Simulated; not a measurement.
# S on V(110): change of the work function

Aim: the work function of V(110) at several coverages of S (longbridge site), and the dipole that each adsorbate carries.

Method: plane-wave DFT, PBEsol, built-in PAW, in the first sound run; inputs show where later runs differ.

Most raw output is cut from this account.

**1. The starting structure**

The cell holds 4 atoms: 4 V. Its edges and angles: a = 2.615 Å, b = 2.615 Å, c = 24.406 Å, α = 90.0°, β = 90.0°, γ = 70.5°. Vacuum lies along c.

**2. The clean slab**

The bare slab comes first, as the zero from which every change is counted. The two lowest layers are held at bulk places and the upper ones relax. The dipole correction removes the false field that a one-sided slab makes across the periodic vacuum, so each face gets a flat vacuum level of its own.

input.yaml

```yaml
crystal:
  lattice:
    - [2.1354624792, -1.51, 0.0]
    - [2.1354624792, 1.51, 0.0]
    - [0.0, 0.0, 24.4063874376]
  atoms:
    - { symbol: V, position: [0.0, 0.0, 0.368755926] }
    - { symbol: V, position: [0.5, 0.5, 0.4562519753] }
    - { symbol: V, position: [0.0, 0.0, 0.5437480247] }
    - { symbol: V, position: [0.5, 0.5, 0.631244074] }
kpoints:
  mp_grid: { grid: [12, 12, 1] }
hamiltonian:
  xc: pbesol
scf:
  occupations: { method: fermi_dirac, width: 0.1 }
  convergence: { dr2_threshold: 1.0e-08 }
efield:
  axis: 3
  dipole_correction: true
  ramp_position: 0.97
  ramp_width: 0.06
relax:
  f_tol: 0.02
  max_steps: 60
  constraints: [{ sites: [0, 1] }]
output:
  write_potential: true
  write_density: true
  volumetric_format: npy
```

On the command line:

```sh
$ dft run input.yaml --threads 4 --pin off --max-ram 12288MiB --backend cpu --events-out ev --progress --plain --runs-dir out
```

Elapsed: 27 s, on 4 threads of Arm Neoverse V1, shared host; peak memory 0.51 GiB.

This run has no spin polarisation, although V can carry a moment.

The steps of the relaxation:

```csv
step,energy less that of the first step (eV),largest force component (eV/Å)
1,0.0000,0.8282
2,-0.1084,0.4321
3,-0.1326,0.1078
4,-0.1337,0.0062
```

The run keeps the 4 symmetry operations that it works with, so distortions that break them were not tested.

The atoms that moved most (Å):

```csv
atom,dx,dy,dz,length
V4,0.000,0.000,-0.324,0.324
V3,0.000,0.000,-0.101,0.101
```

Final coordinates:

```xyz
4
Lattice="2.1355 -1.5100 0.0000 2.1355 1.5100 0.0000 0.0000 0.0000 24.4064" Properties=species:S:1:pos:R:3
V     0.0000    0.0000    9.0000
V     2.1355    0.0000   11.1355
V     0.0000    0.0000   13.1702
V     2.1355    0.0000   15.0828
```

This step gave:

```yaml
energy_at_zero_smearing: -11538.8996 eV
work_function_upper_face: 4.755 eV
work_function_lower_face: 4.891 eV
dipole_along_the_normal: 0.004841 e·Å
step_between_the_vacuum_levels: -0.1358 eV
```

Running mean over 2.135 Å of the planar mean; the ramp of the sawtooth is left out. The electron's electrostatic potential energy less the Fermi level by z:

```csv
z (Å),electron's electrostatic potential energy less the Fermi level (eV)
3.0,4.89
3.5,4.89
4.0,4.89
4.5,4.89
5.0,4.88
5.5,4.85
6.0,4.76
6.5,4.48
7.0,3.61
7.5,1.05
8.0,-2.92
8.5,-6.45
9.0,-7.79
9.5,-7.78
10.0,-7.67
10.5,-7.63
11.0,-7.69
11.5,-8.06
12.0,-8.36
12.5,-8.30
13.0,-8.01
13.5,-8.64
14.0,-9.26
14.5,-9.19
15.0,-8.31
15.5,-6.93
16.0,-3.64
16.5,0.355
17.0,3.24
17.5,4.26
18.0,4.60
18.5,4.71
19.0,4.74
19.5,4.75
20.0,4.75
20.5,4.75
21.0,4.75
```

The relaxation took 4 steps and lowered the energy by 0.13 eV; the largest force on the free atoms ends at 0.0062 eV/Å.

The work function of the upper face is 4.75 eV.

**3. The covered slab, k-mesh 4×4×1, coverage 0.111 ML**

System of this step: V36S (S/V(110)). The cell holds 37 atoms: 36 V and 1 S. Cell: a = 7.846 Å, b = 7.846 Å, c = 26.332 Å, α = 90.0°, β = 90.0°, γ = 70.5°. Vacuum lies along c.

The clean slab as it ended is repeated in the plane and the adsorbate is set on one face; the cell's size fixes the coverage, and the k-mesh shrinks with it to keep the sampling density about even. Adsorbate and upper layers relax, since the dipole depends on the height.

input.yaml

```yaml
crystal:
  lattice:
    - [6.4063874376, -4.53, 0.0]
    - [6.4063874376, 4.53, 0.0]
    - [0.0, 0.0, 26.3319305531]
  atoms:
    - { symbol: V, position: [0.0, 0.0, 0.3417903591] }
    - { symbol: V, position: [0.1666666667, 0.1666666667, 0.4228881911] }
    - { symbol: V, position: [0.0, 0.0, 0.5001611754] }
    - { symbol: V, position: [0.1666666667, 0.1666666667, 0.572795131] }
    - { symbol: V, position: [0.0, 0.3333333333, 0.3417903591] }
    - { symbol: V, position: [0.1666666667, 0.5, 0.4228881911] }
    - { symbol: V, position: [0.0, 0.3333333333, 0.5001611754] }
    - { symbol: V, position: [0.1666666667, 0.5, 0.572795131] }
[... 25 atom lines left out ...]
    - { symbol: V, position: [0.8333333333, 0.8333333333, 0.4228881911] }
    - { symbol: V, position: [0.6666666667, 0.6666666667, 0.5001611754] }
    - { symbol: V, position: [0.8333333333, 0.8333333333, 0.572795131] }
    - { symbol: S, position: [0.0, 0.0, 0.6582096409] }
kpoints:
  mp_grid: { grid: [4, 4, 1] }
hamiltonian:
  xc: pbesol
scf:
  occupations: { method: fermi_dirac, width: 0.1 }
  convergence: { dr2_threshold: 1.0e-08 }
efield:
  axis: 3
  dipole_correction: true
  ramp_position: 0.97
  ramp_width: 0.06
relax:
  f_tol: 0.02
  max_steps: 60
  constraints:
    - { sites: [0, 1, 4, 5, 8, 9, 12, 13, 16, 17, 20, 21, 24, 25, 28, 29, 32, 33] }
output:
  bader: true
  write_potential: true
  write_density: true
  volumetric_format: npy
```

Elapsed: 17 min, on 4 threads; peak memory 8 GiB.

Step by step:

```csv
step,energy less that of the first step (eV),largest force component (eV/Å)
1,0.0000,4.0446
2,-0.9240,3.2829
3,-1.5113,1.3627
4,-1.6930,0.1332
5,-1.6991,0.0445
6,-1.6998,0.0083
```

The run keeps the 4 symmetry operations that it works with, so distortions that break them were not tested.

The atoms that moved most (Å):

```csv
atom,dx,dy,dz,length
S37,0.000,0.000,-0.622,0.622
V4,-0.039,0.000,0.080,0.089
V36,0.039,0.000,0.080,0.089
V28,0.000,0.084,0.028,0.089
V12,0.000,-0.084,0.028,0.089
V31,0.000,0.021,-0.038,0.043
V23,0.000,-0.021,-0.038,0.043
V32,-0.008,0.018,-0.011,0.023
```

Final coordinates:

```
V S
1.0
     6.40639   -4.53000    0.00000
     6.40639    4.53000    0.00000
     0.00000    0.00000   26.33193
V S
36 1
Direct
  0.00000 0.00000 0.34179
  0.16667 0.16667 0.42289
  0.00000 0.00000 0.49999
  0.16365 0.16365 0.57584
  0.00000 0.33333 0.34179
  0.16667 0.50000 0.42289
  0.00040 0.33283 0.50080
  0.16926 0.49861 0.57236
  0.00000 0.66667 0.34179
  0.16667 0.83333 0.42289
  0.99960 0.66717 0.50080
  0.17594 0.82406 0.57387
  0.33333 0.00000 0.34179
  0.50000 0.16667 0.42289
  0.33283 0.00040 0.50080
  0.49861 0.16926 0.57236
  0.33333 0.33333 0.34179
  0.50000 0.50000 0.42289
  0.33279 0.33279 0.50013
  0.50000 0.50000 0.57244
  0.33333 0.66667 0.34179
  0.50000 0.83333 0.42289
  0.33566 0.66434 0.49873
  0.50139 0.83074 0.57236
  0.66667 0.00000 0.34179
  0.83333 0.16667 0.42289
  0.66717 0.99960 0.50080
  0.82406 0.17594 0.57387
  0.66667 0.33333 0.34179
  0.83333 0.50000 0.42289
  0.66434 0.33566 0.49873
  0.83074 0.50139 0.57236
  0.66667 0.66667 0.34179
  0.83333 0.83333 0.42289
  0.66721 0.66721 0.50013
  0.83635 0.83635 0.57584
  0.00000 0.00000 0.63458
```

Numbers from this step:

```yaml
energy_at_zero_smearing: -104738.6435 eV
work_function_upper_face: 4.855 eV
work_function_lower_face: 4.885 eV
dipole_along_the_normal: 0.009654 e·Å
step_between_the_vacuum_levels: -0.03009 eV
```

Running mean over 2.135 Å of the planar mean; the ramp of the sawtooth is left out. The electron's electrostatic potential energy less the Fermi level by z:

```csv
z (Å),electron's electrostatic potential energy less the Fermi level (eV)
3.5,4.88
4.0,4.88
4.5,4.88
5.0,4.87
5.5,4.85
6.0,4.76
6.5,4.47
7.0,3.61
7.5,1.05
8.0,-2.92
8.5,-6.46
9.0,-7.79
9.5,-7.79
10.0,-7.67
10.5,-7.64
11.0,-7.70
11.5,-8.06
12.0,-8.37
12.5,-8.30
13.0,-7.99
13.5,-8.53
14.0,-9.11
14.5,-9.06
15.0,-8.36
15.5,-7.39
16.0,-4.54
16.5,-0.776
17.0,2.18
17.5,3.50
18.0,4.27
18.5,4.69
19.0,4.82
19.5,4.85
20.0,4.85
20.5,4.85
21.0,4.85
21.5,4.85
22.0,4.85
22.5,4.85
23.0,4.85
```

The relaxation took 6 steps and lowered the energy by 1.7 eV; the largest force on the free atoms ends at 0.0083 eV/Å.

The covered face has 4.85 eV, +0.10 eV against the clean one; the bare back face has moved by -0.01 eV, a measure of how thin the slab is.

**4. The covered slab, k-mesh 6×6×1, coverage 0.25 ML**

System of this step: V16S (S/V(110)). The cell holds 17 atoms: 16 V and 1 S. Cell: a = 5.231 Å, b = 5.231 Å, c = 26.332 Å, α = 90.0°, β = 90.0°, γ = 70.5°. Vacuum lies along c.

Another coverage, to see how the dipoles act on each other as their distance changes.

input.yaml

```yaml
crystal:
  lattice:
    - [4.2709249584, -3.02, 0.0]
    - [4.2709249584, 3.02, 0.0]
    - [0.0, 0.0, 26.3319305531]
  atoms:
    - { symbol: V, position: [0.0, 0.0, 0.3417903591] }
    - { symbol: V, position: [0.25, 0.25, 0.4228881911] }
    - { symbol: V, position: [0.0, 0.0, 0.5001611754] }
    - { symbol: V, position: [0.25, 0.25, 0.572795131] }
    - { symbol: V, position: [0.0, 0.5, 0.3417903591] }
    - { symbol: V, position: [0.25, 0.75, 0.4228881911] }
    - { symbol: V, position: [0.0, 0.5, 0.5001611754] }
    - { symbol: V, position: [0.25, 0.75, 0.572795131] }
    - { symbol: V, position: [0.5, 0.0, 0.3417903591] }
    - { symbol: V, position: [0.75, 0.25, 0.4228881911] }
    - { symbol: V, position: [0.5, 0.0, 0.5001611754] }
    - { symbol: V, position: [0.75, 0.25, 0.572795131] }
    - { symbol: V, position: [0.5, 0.5, 0.3417903591] }
    - { symbol: V, position: [0.75, 0.75, 0.4228881911] }
    - { symbol: V, position: [0.5, 0.5, 0.5001611754] }
    - { symbol: V, position: [0.75, 0.75, 0.572795131] }
    - { symbol: S, position: [0.0, 0.0, 0.6582096409] }
kpoints:
  mp_grid: { grid: [6, 6, 1] }
hamiltonian:
  xc: pbesol
scf:
  occupations: { method: fermi_dirac, width: 0.1 }
  convergence: { dr2_threshold: 1.0e-08 }
efield:
  axis: 3
  dipole_correction: true
  ramp_position: 0.97
  ramp_width: 0.06
relax:
  f_tol: 0.02
  max_steps: 60
  constraints: [{ sites: [0, 1, 4, 5, 8, 9, 12, 13] }]
output:
  bader: true
  dos: { projected: true, e_range: [-8, 4] }
  write_potential: true
  write_density: true
  volumetric_format: npy
  elf: true
```

Run time: 5.5 min. Hardware: 4 threads; peak memory 2.5 GiB; 21 min of CPU time.

Step by step:

```csv
step,energy less that of the first step (eV),largest force component (eV/Å)
1,0.0000,4.1507
2,-0.9128,3.3288
3,-1.4977,1.4644
4,-1.6992,0.2148
5,-1.7107,0.0322
6,-1.7110,0.0049
```

Forces are held to the 4 operations that the run works with; a distortion that breaks them can't arise in this run.

The atoms that moved most (Å):

```csv
atom,dx,dy,dz,length
S17,0.000,0.000,-0.643,0.643
V8,0.000,-0.102,0.015,0.103
V12,0.000,0.102,0.015,0.103
V16,0.051,0.000,0.062,0.081
V4,-0.051,0.000,0.062,0.081
V15,0.000,0.000,-0.058,0.058
V3,0.000,0.000,-0.015,0.015
V11,0.000,0.000,0.014,0.014
```

The relaxed structure:

```xyz
17
Lattice="4.2709 -3.0200 0.0000 4.2709 3.0200 0.0000 0.0000 0.0000 26.3319" Properties=species:S:1:pos:R:3
V     0.0000    0.0000    9.0000
V     2.1355    0.0000   11.1355
V     0.0000    0.0000   13.1548
V     2.0844    0.0000   15.1451
V     2.1355    1.5100    9.0000
V     4.2709    1.5100   11.1355
V     2.1355    1.5100   13.1839
V     4.2709    1.4077   15.0981
V     2.1355   -1.5100    9.0000
V     4.2709   -1.5100   11.1355
V     2.1355   -1.5100   13.1839
V     4.2709   -1.4077   15.0981
V     4.2709    0.0000    9.0000
V     6.4064    0.0000   11.1355
V     4.2709    0.0000   13.1120
V     6.4575    0.0000   15.1451
S     0.0000    0.0000   16.6890
```

Numbers from this step:

| Property | Result |
| --- | --- |
| energy at zero smearing | -47044.1231 eV |
| work function, upper face | 5.035 eV |
| work function, lower face | 4.887 eV |
| dipole along the normal | -0.02116 e·Å |
| step between the vacuum levels | 0.1484 eV |

The density of states has structure finer than the step of the table below, so its rows give means over 0.25 eV, whole bins alone (the curve runs from -8 to 1.35 eV). Peaks (eV: height): -1.170: 40.0, -1.050: 40.5, -0.990: 39.4, -0.930: 42.9, -0.690: 37.5, -0.300: 41.4, -0.150: 41.6.

Table of density of states by energy, zero at the Fermi level; means over each step:

```csv
energy (eV),density of states (states/eV a cell)
-6.50,0
-6.25,0.0652
-6.00,0.962
-5.75,1.02
-5.50,1.13
-5.25,1.25
-5.00,2.59
-4.75,3.08
-4.50,4.14
-4.25,8.70
-4.00,9.76
-3.75,6.91
-3.50,5.15
-3.25,5.83
-3.00,12.5
-2.75,15.6
-2.50,16.1
-2.25,23.4
-2.00,17.7
-1.75,17.3
-1.50,14.0
-1.25,23.5
-1.00,33.0
-0.75,31.4
-0.50,31.1
-0.25,36.8
0.00,24.8
0.25,20.3
0.50,11.5
0.75,14.9
1.00,14.9
```

Projected DOS per atom over height of the atomic layer and energy from the Fermi level. Layers: V4 V4 V4 V4 S from below.

Values in states/eV, 22 rows by 5 columns, each cell a mean:
```
1.63 0.76 0.60 1.23 0.17
1.13 0.64 0.51 0.92 0.14
1.41 0.82 0.79 1.06 0.14
2.17 1.48 1.31 2.09 0.25
2.68 1.59 1.51 1.82 0.33
2.12 2.18 1.98 1.76 0.28
0.89 1.12 1.29 1.11 0.32
0.99 0.86 0.99 1.13 0.51
1.21 1.39 1.41 1.01 0.48
0.63 1.29 1.24 0.65 0.33
0.42 0.65 0.76 0.41 0.40
0.28 0.37 0.33 0.19 0.82
0.19 0.18 0.26 0.62 4.51
0.13 0.18 0.15 0.39 2.10
0.13 0.16 0.17 0.21 0.59
0.03 0.10 0.11 0.06 0.11
0.03 0.09 0.10 0.03 0.04
0.02 0.06 0.06 0.02 0.02
0.00 0.00 0.00 0.00 0.00
0.00 0.00 0.00 0.00 0.00
0.00 0.00 0.00 0.00 0.00
0.00 0.00 0.00 0.00 0.00
```
Columns: height of the atomic layer (Å) from 9 to 16.7 (not evenly spaced); rows upwards: energy from the Fermi level (eV) from -7.96 to 1.34.

Electrostatic potential energy in the ca plane at fractional y = 0.000, with atoms of V and S within 0.2 Å of it. With pseudopotentials it is smooth inside the atoms' cores, unlike the true potential.

Ten even steps from '0' (-30 eV) to '9' (7 eV), each cell a mean:
```
72010178888850110488885000179999999999999999
86201588888874103788887311589999999999999999
98766888888887667888888877899999999999999999
98777898878888778888788999999999999999999999
87434788888886335788888999999999999999999999
74000378888862000588889999999999999999999999
72021168998850120388889999999999999999999999
72010178888861110488889999999999999999999999
85211588888874112688888999999999999999999999
98766888888887667888888999999999999999999999
98777898878888778888788888999999999999999999
87434788888886335888888645799999999999999999
74000278888861001588886100289999999999999999
72021068998850220488884000069999999999999999
```
Columns run along c (16.0 Å, from fractional 0.30 to 0.91 of the cell; values clipped at the 3rd and 97th percentile), rows up along a (5.2 Å). Atoms in or near the plane, at fractional coordinates: V at (0.34, 0.00), V at (0.50, 0.00), V at (0.34, 0.50), V at (0.50, 0.50), S at (0.63, 0.00).

Valence density in the ca plane at fractional y = 0.000, with atoms of V and S within 0.2 Å of it. It is the smooth field of the valence electrons, not physical close to the nuclei.

Values in units of 1e0 e/Å³, 8 rows by 16 columns, each cell a mean:
```
1.2 5.8 0.4 0.3 0.7 6.1 0.6 0.3 0.9 0.8 0.1 0.0 0.0 0.0 0.0 0.0
0.2 0.5 0.2 0.3 0.3 0.5 0.3 0.3 0.4 0.3 0.0 0.0 0.0 0.0 0.0 0.0
0.3 0.9 0.3 0.3 0.3 1.0 0.3 0.3 0.1 0.0 0.0 0.0 0.0 0.0 0.0 0.0
1.8 8.6 0.4 0.2 0.8 9.2 1.0 0.2 0.1 0.0 0.0 0.0 0.0 0.0 0.0 0.0
1.2 5.8 0.4 0.2 0.6 6.2 0.7 0.2 0.1 0.0 0.0 0.0 0.0 0.0 0.0 0.0
0.2 0.4 0.2 0.3 0.3 0.4 0.3 0.3 0.2 0.1 0.0 0.0 0.0 0.0 0.0 0.0
0.3 1.0 0.3 0.3 0.3 1.0 0.3 0.3 0.6 0.5 0.1 0.0 0.0 0.0 0.0 0.0
1.8 8.6 0.4 0.2 0.9 9.2 0.8 0.3 0.8 0.8 0.1 0.0 0.0 0.0 0.0 0.0
```
Columns run along c (16.0 Å, from fractional 0.30 to 0.91 of the cell), rows up along a (5.2 Å). Atoms in or near the plane, at fractional coordinates: V at (0.34, 0.00), V at (0.50, 0.00), V at (0.34, 0.50), V at (0.50, 0.50), S at (0.63, 0.00).

ELF in the ca plane at fractional y = 0.000, with atoms of V and S within 0.2 Å of it. It is the smooth field of the valence electrons, not physical close to the nuclei.

Ten even steps from '0' (0.00) to '9' (0.92), each cell a mean:
```
03787424444325886234358624998631000000000000
11454234333422553233247888997521000000000000
22222344323542222443225788875310000000000000
33222454323553223553223455542100000000000000
11233234323432232243223322110000000000000000
02676324434424775234333321000000000000000000
04778525544326777235444421000000000000000000
03777424444325786234444321000000000000000000
11454234333422553234333321100000000000000000
22222344323542222443223343321000000000000000
33222454323553223553224677754210000000000000
11232234323432232343236889987420000000000000
02676324434424775133348867998631000000000000
04778524545326777224358502999741000000000000
```
Columns run along c (16.0 Å, from fractional 0.30 to 0.91 of the cell), rows up along a (5.2 Å). Atoms in or near the plane, at fractional coordinates: V at (0.34, 0.00), V at (0.50, 0.00), V at (0.34, 0.50), V at (0.50, 0.50), S at (0.63, 0.00).

The relaxation took 6 steps and lowered the energy by 1.7 eV; the largest force on the free atoms ends at 0.0049 eV/Å.

By hand: a sheet of dipoles makes a step −p/(ε₀A) in the electron's potential. With e/ε₀ = 180.95 V·Å, p = -0.02116 e·Å and A = 25.80 Å², that is −180.95 × (-0.02116) / 25.80 = +0.148 eV, and the two vacuum levels of the run differ by +0.148 eV.

The covered face has 5.03 eV, +0.28 eV against the clean one; the bare back face has moved by -0.00 eV, a measure of how thin the slab is.

**5. Adsorbate added, k-mesh 6×6×1, coverage 0.5 ML**

System of this step: V8S (S/V(110)). The cell holds 18 atoms: 16 V and 2 S. Cell: a = 5.231 Å, b = 5.231 Å, c = 26.332 Å, α = 90.0°, β = 90.0°, γ = 70.5°. Vacuum lies along c.

input.yaml: that of step 4 with these lines changed.

```diff
@@ -23,2 +23,3 @@
     - { symbol: S, position: [0.0, 0.0, 0.6582096409] }
+    - { symbol: S, position: [0.5, 0.5, 0.6582096409] }
 kpoints:
@@ -45,2 +46 @@
   volumetric_format: npy
-  elf: true
```

It took 5.4 min on 4 threads; peak memory 2.6 GiB; 21 min of CPU time.

Relaxation path:

```csv
step,energy less that of the first step (eV),largest force component (eV/Å)
1,0.0000,3.5640
2,-1.9048,3.0876
3,-2.9814,0.5779
4,-3.1758,0.1810
5,-3.1837,0.0731
6,-3.1847,0.0140
```

Forces are held to the 8 operations that the run works with; a distortion that breaks them can't arise in this run.

The atoms that moved most (Å):

```csv
atom,dx,dy,dz,length
S18,0.000,0.000,-0.573,0.573
S17,0.000,0.000,-0.573,0.573
V4,0.000,0.000,0.167,0.167
V16,0.000,0.000,0.167,0.167
V15,0.000,0.000,-0.065,0.065
V3,0.000,0.000,-0.065,0.065
```

Final coordinates:

```
V S
1.0
     4.27092   -3.02000    0.00000
     4.27092    3.02000    0.00000
     0.00000    0.00000   26.33193
V S
16 2
Direct
  0.00000 0.00000 0.34179
  0.25000 0.25000 0.42289
  0.00000 0.00000 0.49768
  0.25000 0.25000 0.57912
  0.00000 0.50000 0.34179
  0.25000 0.75000 0.42289
  0.00000 0.50000 0.50035
  0.25000 0.75000 0.57286
  0.50000 0.00000 0.34179
  0.75000 0.25000 0.42289
  0.50000 0.00000 0.50035
  0.75000 0.25000 0.57286
  0.50000 0.50000 0.34179
  0.75000 0.75000 0.42289
  0.50000 0.50000 0.49768
  0.75000 0.75000 0.57912
  0.00000 0.00000 0.63645
  0.50000 0.50000 0.63645
```

The density of states has structure finer than the step of the table below, so its rows give means over 0.25 eV, whole bins alone (the curve runs from -8 to 1.47 eV). Peaks (eV: height): -1.200: 40.1, -1.110: 52.3, -0.870: 43.2, -0.750: 43.6, -0.600: 50.9, -0.420: 41.4, -0.330: 44.0.

The density of states by energy, zero at the Fermi level; means over each step:

energy (eV), density of states (states/eV a cell) and a bar:
```
    -6.50        0.0 
    -6.25        0.1 
    -6.00        1.0 #
    -5.75        1.0 #
    -5.50        1.2 #
    -5.25        2.2 ##
    -5.00        6.8 ######
    -4.75        5.1 ####
    -4.50        4.9 ####
    -4.25        7.8 #######
    -4.00        8.5 #######
    -3.75        6.3 #####
    -3.50        7.7 ######
    -3.25        9.2 ########
    -3.00       16.0 #############
    -2.75       15.0 #############
    -2.50       16.9 ##############
    -2.25       19.9 #################
    -2.00       17.8 ###############
    -1.75       18.8 ################
    -1.50       16.1 #############
    -1.25       22.3 ###################
    -1.00       35.8 ##############################
    -0.75       35.0 #############################
    -0.50       33.7 ############################
    -0.25       34.6 #############################
     0.00       24.3 ####################
     0.25       21.2 ##################
     0.50       12.9 ###########
     0.75       15.1 #############
     1.00       10.8 #########
     1.25       20.0 #################
```

The relaxation took 6 steps and lowered the energy by 3.2 eV; the largest force on the free atoms ends at 0.014 eV/Å.

The covered face has 5.39 eV, +0.64 eV against the clean one; the bare back face has moved by +0.02 eV, a measure of how thin the slab is.

[end of part 1 of 2]

[Logs are printed without paths, hosts, clocks, repeated set-up lines and the standing remarks that a program may print on its own settings, such as how far it seeks lower states.]

[Hosts, paths, dates, database ids (printed as entryN), source tags and the programs' standing remarks are cut or masked in the printed files.]

[Maps of the electrostatic potential energy from the program leave out the sawtooth potential of an applied field or a dipole correction, so their vacuum need not be flat; planar profiles and work functions include it.]

[The density of states shown here was stored with 400 of the rows of the run's finer table, so its peaks can read low, often by over a quarter, or be missed, and its means over a window can be off by a tenth or more.]
